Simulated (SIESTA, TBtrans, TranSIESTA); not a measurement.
# Transport through Si chain with one bond drawn out by 0.5 Å, part 4 of 5

Aim: the current through Si chain with one bond drawn out by 0.5 Å as the bias grows, with the potential solved under bias. The current runs along the third cell vector; the first and last atoms are layers of the leads.

SIESTA 5.4.2, TranSIESTA 5.4.2 and TBtrans 5.4.2; PBE, numerical atomic orbitals (DZP), PseudoDojo norm-conserving files converted to PSML; Green functions with half-infinite leads (the session's first sound run).

So far, transmission at the Fermi level: step 4 (T(E) at 0 V) 2.09; step 6 (bias 0.1 V) 2.09; step 8 (bias 0.2 V) 2.08; step 10 (bias 0.4 V) 2.06.

## (11) Transmission and current under bias, case first run, bias 0.7 V

Level of this step: PBE, numerical atomic orbitals (DZP), PseudoDojo norm-conserving files converted to PSML; open system by non-equilibrium Green functions (TBtrans).

The self-consistent run for this step, of the same form as before, is left out; it ended after 14 cycles with 0.011 electron out of balance.

Contents of TBT.fdf:

```
TS.Voltage 0.7 eV
%block TBT.k
  1 0 0 0.0
  0 1 0 0.0
  0 0 1 0.0
%endblock TBT.k
%block TBT.Contour.line
  from -2.0125 eV to 2.0125 eV
  delta 0.025 eV
  method mid-rule
%endblock TBT.Contour.line
TBT.T.Bulk true
TBT.DOS.Gf true
TBT.T.Eig 3
TBT.Elecs.Eta 0.0001 eV
TBT.DOS.A true
TBT.Current.Orb true
%include DEV.fdf
```

Launch:

```
OMP_NUM_THREADS=1 mpirun -n 2 tbtrans TBT.fdf > main.tbt0.7.out
```

Log:

```text
[set-up: chosen lines alone; mixer, timer, moment and ruler lines and repeats of a warning are left out throughout]
                           *  WELCOME TO TBtrans  *
reinit: Reading from file TBT.fdf
reinit: System Label: DEV
tbt: Number of transport k-points = 1
tbt: Electronic temperature (reference)             =  300.0000 K
tbt: Voltage                                        =    0.7000 Volts
tbt:           >> Electrodes <<
tbt: >> Left
tbt:   Chemical shift                               =    0.350000 eV
tbt:   Electronic temperature                       =  300.000000 K
[...]
tbt:   Chemical shift                               =   -0.350000 eV
tbt:   Electronic temperature                       =  300.000000 K
tbt:   Electrode self-energy imaginary Eta          =  0.1000E-03 eV
ts:              >> TBtrans contour <<
 Left principal cell is perfect!
 Right principal cell is perfect!
Region (4): [A]-device
  [ 5 -- 8 ]
  [ 1 -- 4 ]
  [ 5 -- 7 ]
  [ 9 -- 12 ]
  [ 6 -- 8 ]
Region (2): [TRI] device region
tbt: [memory] sum of electrode and sparse: 625.641 kB
tbt: Estimated file size of DEV.TBT.nc: 1.677 MB
[...]
Currents (ensure entire Fermi function window):
Left -> Right, V [V] / I [A]: 0.700000     V / 0.538067E-04 A
Left -> Right, V [V] / P [W]: 0.700000     V / -.184729E-04 W
```

The job ended after 1.9 s (2 MPI ranks of Arm Neoverse V1, shared host; peak memory 0.19 GiB).

One spin; bias 0.7 V; set to 0 where a lead has no channel. Transmission against energy, zero at the mean Fermi level:

energy (eV), transmission and a bar:
```
   -2.000       0.00 
   -1.900       0.00 
   -1.800       0.00 
   -1.700       0.00 
   -1.600       0.00 
   -1.500       0.00 
   -1.400       0.00 
   -1.300       0.00 
   -1.200       0.00 
   -1.100       0.00 
   -1.000       0.00 
   -0.900       1.12 ###############
   -0.800       1.14 ################
   -0.700       1.19 ################
   -0.600       1.35 ##################
   -0.500       1.66 #######################
   -0.400       1.79 #########################
   -0.300       1.87 ##########################
   -0.200       1.93 ##########################
   -0.100       1.97 ###########################
    0.000       2.00 ###########################
    0.100       2.02 ############################
    0.200       2.04 ############################
    0.300       2.06 ############################
    0.400       2.07 ############################
    0.500       2.08 #############################
    0.600       2.09 #############################
    0.700       2.10 #############################
    0.800       2.11 #############################
    0.900       2.12 #############################
    1.000       2.12 #############################
    1.100       2.13 #############################
    1.200       2.14 #############################
    1.300       2.14 #############################
    1.400       2.15 #############################
    1.500       2.15 ##############################
    1.600       2.16 ##############################
    1.700       2.17 ##############################
    1.800       2.17 ##############################
    1.900       2.18 ##############################
    2.000       2.19 ##############################
```

The current is 108 μA for both spins, so I/V is 1.98 G0. TBtrans prints one spin, half of that. By hand: Landauer's sum over the window from -0.35 to 0.35 eV: T at five even points is 1.84, 1.94, 2.00, 2.04, 2.07, Simpson's rule gives a mean of 1.99, and I ≈ 77.48 µS × 1.99 × 0.7 V = 108 μA, with sharp Fermi edges.

## (12) The I-V curve, case first run

This step: PBE, numerical atomic orbitals (DZP), PseudoDojo norm-conserving files converted to PSML; open system by non-equilibrium Green functions (SIESTA post-processed).

The currents of all voltages are gathered, beside the estimate that a fixed zero-bias T(E) would give.

Table of current through one cell, both spins by bias:

```
bias (V)  self-consistent (μA)  from the zero-bias transmission (μA)
   0.000                     0                                     0
   0.100                  16.2                                  16.2
   0.200                  32.3                                  32.4
   0.400                  63.8                                  64.6
   0.700                   108                                   112
```

## (13) The open system under bias, case bias reversed, bias -0.1 V

This step: PBE, numerical atomic orbitals (DZP), PseudoDojo norm-conserving files converted to PSML; open system by non-equilibrium Green functions (TranSIESTA 5.4.2).

The bias is reversed, starting again from a zero-bias density: -0.1 V.

Contents of DEV.fdf:

```
SystemLabel DEV
NumberOfAtoms 12
NumberOfSpecies 1
%block ChemicalSpeciesLabel
  1 14 Si
%endblock ChemicalSpeciesLabel
LatticeConstant 1.0 Ang
%block LatticeVectors
  9.000000 0.000000 0.000000
  0.000000 9.000000 0.000000
  0.000000 0.000000 26.900000
%endblock LatticeVectors
AtomicCoordinatesFormat Ang
%block AtomicCoordinatesAndAtomicSpecies
  4.500000 4.500000 1.100000 1
  4.500000 4.500000 3.300000 1
  4.500000 4.500000 5.500000 1
  4.500000 4.500000 7.700000 1
  4.500000 4.500000 9.900000 1
  4.500000 4.500000 12.100000 1
  4.500000 4.500000 14.800000 1
  4.500000 4.500000 17.000000 1
  4.500000 4.500000 19.200000 1
  4.500000 4.500000 21.400000 1
  4.500000 4.500000 23.600000 1
  4.500000 4.500000 25.800000 1
%endblock AtomicCoordinatesAndAtomicSpecies
XC.Functional GGA
XC.Authors PBE
PAO.BasisSize DZP
PAO.EnergyShift 0.01 Ry
PAO.SplitNorm 0.15
Mesh.Cutoff 250 Ry
ElectronicTemperature 300 K
Spin non-polarized
MaxSCFIterations 120
SCF.MustConverge true
SCF.DM.Tolerance 0.002
SCF.H.Tolerance 0.03 eV
TS.SCF.DM.Tolerance 0.0001
TS.SCF.H.Tolerance 3.675e-04 Ry
SCF.Mixer.Method Pulay
SCF.Mixer.Weight 0.1
SCF.Mixer.History 4
WriteMullikenPop 1
%block kgrid.MonkhorstPack
  1 0 0 0.0
  0 1 0 0.0
  0 0 6 0.0
%endblock kgrid.MonkhorstPack
%block TS.Elecs
  Left
  Right
%endblock TS.Elecs
%block TS.Elec.Left
  HS ELEC.TSHS
  DM-init bulk
  chemical-potential Left
  semi-inf-direction -A3
  electrode-position 1
  bulk true
  Eta 0.0001 eV
  Out-of-core true
  tbt.Out-of-core false
%endblock TS.Elec.Left
%block TS.Elec.Right
  HS ELEC.TSHS
  DM-init bulk
  chemical-potential Right
  semi-inf-direction +A3
  electrode-position end -1
  bulk true
  Eta 0.0001 eV
  Out-of-core true
  tbt.Out-of-core false
%endblock TS.Elec.Right
%block TS.ChemPots
  Left
  Right
%endblock TS.ChemPots
%block TS.ChemPot.Left
  mu V/2
  contour.eq
    begin
      C-Left
      T-Left
    end
%endblock TS.ChemPot.Left
%block TS.Contour.C-Left
  part circle
  from -30.0 eV + V/2 to -10 kT + V/2
  points 25
  method g-legendre
%endblock TS.Contour.C-Left
%block TS.Contour.T-Left
  part tail
  from prev to inf
  points 10
  method g-fermi
%endblock TS.Contour.T-Left
%block TS.ChemPot.Right
  mu -V/2
  contour.eq
    begin
      C-Right
      T-Right
    end
%endblock TS.ChemPot.Right
%block TS.Contour.C-Right
  part circle
  from -30.0 eV - V/2 to -10 kT - V/2
  points 25
  method g-legendre
%endblock TS.Contour.C-Right
%block TS.Contour.T-Right
  part tail
  from prev to inf
  points 10
  method g-fermi
%endblock TS.Contour.T-Right
TS.Elecs.Neglect.Principal true
TS.Contours.Eq.Pole 2.5 eV
%block TS.Contours.nEq
  neq
%endblock TS.Contours.nEq
%block TS.Contour.nEq.neq
  part line
  from -|V|/2 - 5 kT to |V|/2 + 5 kT
  delta 0.02 eV
  method mid-rule
%endblock TS.Contour.nEq.neq
SaveElectrostaticPotential true
DM.UseSaveDM true
SolutionMethod transiesta
TS.Voltage -0.1 eV
TS.SCF.dQ.Converge false
TS.Contours.nEq.Eta 0.005 eV
```

Launch:

```
OMP_NUM_THREADS=1 mpirun -n 2 siesta DEV.fdf > reverse.scf-0.1.out
```

Log:

```text
[...]
initatomlists: Number of atoms, orbitals, and projectors:     12   156   216
siesta: k-grid: Number of k-points = 4
ts: Voltage                                         =   -0.1000 Volts
Attempting to read DM, EDM from TSDE file... Succeeded...
InitMesh: MESH = 90 x 90 x 256 = 2073600
[...]
iscf     Eharris(eV)        E_KS(eV)     FreeEng(eV)     dDmax    Ef(eV) dHmax(eV)
[...]
ts-scf:    4    -1786.888470    -1786.811266    -1786.811266  0.001334 -4.764534  0.028743
ts-q:    14.661    14.637     1.352    14.637     1.344 -0.681E-02
[...]
ts-q:    14.661    14.637     1.352    14.637     1.344 -0.564E-02
ts-scf:    7    -1786.795683    -1786.796454    -1786.796454  0.000099 -4.764534  0.001608
[...]
SCF Convergence by DM+H criterion
max |DM_out - DM_in|         :     0.0000993442
max |H_out - H_in|      (eV) :     0.0016080109
     Q(TS) - Q(dev)          :    -0.0056381621
SCF cycle converged after 7 iterations
Total charge                  [Q]  :     47.99436
Excess charge                [dQ]  : -5.63816E-03
siesta:         Total =   -1352.579334
siesta:         Fermi =      -4.764534
dhscf: Vacuum level (max, mean) =    0.006668   -0.059865 eV
Job completed
```

It took 13 s on 2 MPI ranks; peak memory 0.62 GiB.

Electrostatic, mean over the points within 1.5 Å of the atoms' projections. Potential energy less that at 0 V, bias -0.1 V against z:

```csv
z (Å),"potential energy less that at 0 V, bias -0.1 V (eV)"
0,-0.0500
1,-0.0476
2,-0.0453
3,-0.0431
4,-0.0412
5,-0.0399
6,-0.0400
7,-0.0441
8,-0.0526
9,-0.0305
10,-0.00524
11,-0.0242
12,-0.0242
13,-0.0152
14,0.0143
15,0.0222
16,0.0220
17,0.00270
18,0.0332
19,0.0515
20,0.0429
21,0.0396
22,0.0399
23,0.0415
24,0.0436
25,0.0459
26,0.0483
```

The open region is not held to a fixed charge; it ends 0.0056 electron under neutrality, which is small. Over a third of the bias falls in the electrode layers or within 2 Å of them; a longer scattering region was not tried.

## (14) Transmission and current under bias, case bias reversed, bias -0.1 V

This step: PBE, numerical atomic orbitals (DZP), PseudoDojo norm-conserving files converted to PSML; open system by non-equilibrium Green functions (TBtrans 5.4.2).

TBT.fdf, as its differences from that of step 11:

```diff
@@ -1,2 +1,2 @@
-TS.Voltage 0.7 eV
+TS.Voltage -0.1 eV
 %block TBT.k
```

Launch:

```
OMP_NUM_THREADS=1 mpirun -n 2 tbtrans TBT.fdf > reverse.tbt-0.1.out
```

Log:

```text
[set-up: chosen lines alone; mixer, timer, moment and ruler lines and repeats of a warning are left out throughout]
                           *  WELCOME TO TBtrans  *
reinit: Reading from file TBT.fdf
reinit: System Label: DEV
tbt: Number of transport k-points = 1
tbt: Electronic temperature (reference)             =  300.0000 K
tbt: Voltage                                        =   -0.1000 Volts
tbt:           >> Electrodes <<
tbt: >> Left
tbt:   Chemical shift                               =   -0.050000 eV
tbt:   Electronic temperature                       =  300.000000 K
[...]
tbt:   Chemical shift                               =    0.050000 eV
tbt:   Electronic temperature                       =  300.000000 K
tbt:   Electrode self-energy imaginary Eta          =  0.1000E-03 eV
ts:              >> TBtrans contour <<
 Left principal cell is perfect!
 Right principal cell is perfect!
Region (4): [A]-device
  [ 5 -- 8 ]
  [ 1 -- 4 ]
  [ 5 -- 7 ]
  [ 9 -- 12 ]
  [ 6 -- 8 ]
Region (2): [TRI] device region
tbt: [memory] sum of electrode and sparse: 625.641 kB
tbt: Estimated file size of DEV.TBT.nc: 1.677 MB
[...]
Currents (ensure entire Fermi function window):
Left -> Right, V [V] / I [A]: -.100000     V / -.809053E-05 A
Left -> Right, V [V] / P [W]: -.100000     V / -.407279E-06 W
```

Wall time 1.9 s (2 MPI ranks); peak memory 0.2 GiB.

One spin; bias -0.1 V; set to 0 where a lead has no channel. Table of transmission by energy, zero at the mean Fermi level:

```csv
energy (eV),transmission
-2.000,0
-1.800,0
-1.600,0
-1.400,0
-1.200,0.130
-1.000,0.479
-0.800,1.16
-0.600,1.63
-0.400,1.88
-0.200,2.02
0.000,2.09
0.200,2.12
0.400,2.13
0.600,2.13
0.800,2.13
1.000,2.13
1.200,2.13
1.400,2.13
1.600,2.14
1.800,2.15
2.000,2.17
```

The current is -16.2 μA for both spins, so I/V is 2.09 G0. TBtrans prints one spin, half of that. By hand: Landauer's sum over the window from -0.05 to 0.05 eV: T at five even points is 2.08, 2.08, 2.09, 2.10, 2.10, Simpson's rule gives a mean of 2.09, and I ≈ 77.48 µS × 2.09 × -0.1 V = -16.2 μA, with sharp Fermi edges.

## (15) Transmission and current under bias, case bias reversed, bias -0.2 V

The self-consistent run for this step, of the same form as before, is left out; it ended after 9 cycles with 0.006 electron out of balance.

TBT.fdf, as its differences from that of step 14:

```diff
@@ -1,2 +1,2 @@
-TS.Voltage -0.1 eV
+TS.Voltage -0.2 eV
 %block TBT.k
```

Launch:

```
OMP_NUM_THREADS=1 mpirun -n 2 tbtrans TBT.fdf > reverse.tbt-0.2.out
```

Log:

```text
[set-up: chosen lines alone; mixer, timer, moment and ruler lines and repeats of a warning are left out throughout]
                           *  WELCOME TO TBtrans  *
reinit: Reading from file TBT.fdf
reinit: System Label: DEV
tbt: Number of transport k-points = 1
tbt: Electronic temperature (reference)             =  300.0000 K
tbt: Voltage                                        =   -0.2000 Volts
tbt:           >> Electrodes <<
tbt: >> Left
tbt:   Chemical shift                               =   -0.100000 eV
tbt:   Electronic temperature                       =  300.000000 K
[...]
tbt:   Chemical shift                               =    0.100000 eV
tbt:   Electronic temperature                       =  300.000000 K
tbt:   Electrode self-energy imaginary Eta          =  0.1000E-03 eV
ts:              >> TBtrans contour <<
 Left principal cell is perfect!
 Right principal cell is perfect!
Region (4): [A]-device
  [ 5 -- 8 ]
  [ 1 -- 4 ]
  [ 5 -- 7 ]
  [ 9 -- 12 ]
  [ 6 -- 8 ]
Region (2): [TRI] device region
tbt: [memory] sum of electrode and sparse: 625.641 kB
tbt: Estimated file size of DEV.TBT.nc: 1.677 MB
[...]
Currents (ensure entire Fermi function window):
Left -> Right, V [V] / I [A]: -.200000     V / -.161329E-04 A
Left -> Right, V [V] / P [W]: -.200000     V / -.162345E-05 W
```

Wall time 1.9 s (2 MPI ranks); peak memory 0.2 GiB.

One spin; bias -0.2 V; set to 0 where a lead has no channel. Transmission against energy, zero at the mean Fermi level:

```
energy (eV)  transmission
     -2.000             0
     -1.900             0
     -1.800             0
     -1.700             0
     -1.600             0
     -1.500             0
     -1.400             0
     -1.300             0
     -1.200         0.103
     -1.100         0.296
     -1.000         0.495
     -0.900         0.695
     -0.800          1.12
     -0.700          1.42
     -0.600          1.62
     -0.500          1.77
     -0.400          1.88
     -0.300          1.96
     -0.200          2.02
     -0.100          2.06
      0.000          2.08
      0.100          2.10
      0.200          2.12
      0.300          2.12
      0.400          2.13
      0.500          2.13
      0.600          2.13
      0.700          2.13
      0.800          2.13
      0.900          2.13
      1.000          2.13
      1.100          2.13
      1.200          2.13
      1.300          2.13
      1.400          2.13
      1.500          2.14
      1.600          2.14
      1.700          2.15
      1.800          2.15
      1.900          2.16
      2.000          2.17
```

The current is -32.3 μA for both spins, so I/V is 2.08 G0. TBtrans prints one spin, half of that. By hand: Landauer's sum over the window from -0.1 to 0.1 eV: T at five even points is 2.06, 2.07, 2.08, 2.10, 2.10, Simpson's rule gives a mean of 2.08, and I ≈ 77.48 µS × 2.08 × -0.2 V = -32.3 μA, with sharp Fermi edges.

## (16) Self-consistent junction under bias, case bias reversed, bias -0.4 V

This step: PBE, numerical atomic orbitals (DZP), PseudoDojo norm-conserving files converted to PSML; open system by non-equilibrium Green functions (TranSIESTA 5.4.2).

The bias moves on to -0.4 V from the last converged density.

DEV.fdf, as its differences from that of step 13:

```diff
@@ -134,3 +134,3 @@
 SolutionMethod transiesta
-TS.Voltage -0.1 eV
+TS.Voltage -0.4 eV
 TS.SCF.dQ.Converge false
```

Launch:

```
OMP_NUM_THREADS=1 mpirun -n 2 siesta DEV.fdf > reverse.scf-0.4.out
```

Log:

```text
[...]
initatomlists: Number of atoms, orbitals, and projectors:     12   156   216
siesta: k-grid: Number of k-points = 4
ts: Voltage                                         =   -0.4000 Volts
Attempting to read DM, EDM from TSDE file... Succeeded...
InitMesh: MESH = 90 x 90 x 256 = 2073600
[...]
iscf     Eharris(eV)        E_KS(eV)     FreeEng(eV)     dDmax    Ef(eV) dHmax(eV)
[...]
ts-scf:    9    -1786.736115    -1786.737215    -1786.737215  0.000243 -4.764534  0.003136
ts-q:    14.666    14.637     1.362    14.637     1.328 -0.732E-02
[...]
ts-q:    14.665    14.637     1.362    14.637     1.329 -0.757E-02
ts-scf:   12    -1786.736318    -1786.736273    -1786.736273  0.000030 -4.764534  0.000570
[...]
SCF Convergence by DM+H criterion
max |DM_out - DM_in|         :     0.0000303829
max |H_out - H_in|      (eV) :     0.0005699425
     Q(TS) - Q(dev)          :    -0.0075674857
SCF cycle converged after 12 iterations
Total charge                  [Q]  :     47.99243
Excess charge                [dQ]  : -7.56749E-03
siesta:         Total =   -1352.519153
siesta:         Fermi =      -4.764534
dhscf: Vacuum level (max, mean) =    0.157074   -0.064106 eV
Job completed
```

Run time: 18 s. Hardware: 2 MPI ranks; peak memory 0.62 GiB.

(Part 4 of 5 ends here.)

[Logs are printed without paths, hosts, clocks, repeated set-up lines and the standing remarks that a program may print on its own settings, such as how far it seeks lower states.]

[Hosts, paths, dates, database ids (printed as entryN), source tags and the programs' standing remarks are cut or masked in the printed files.]

[The hand estimate by Mott's formula is printed only where it lies within 25 % of the full integral.]
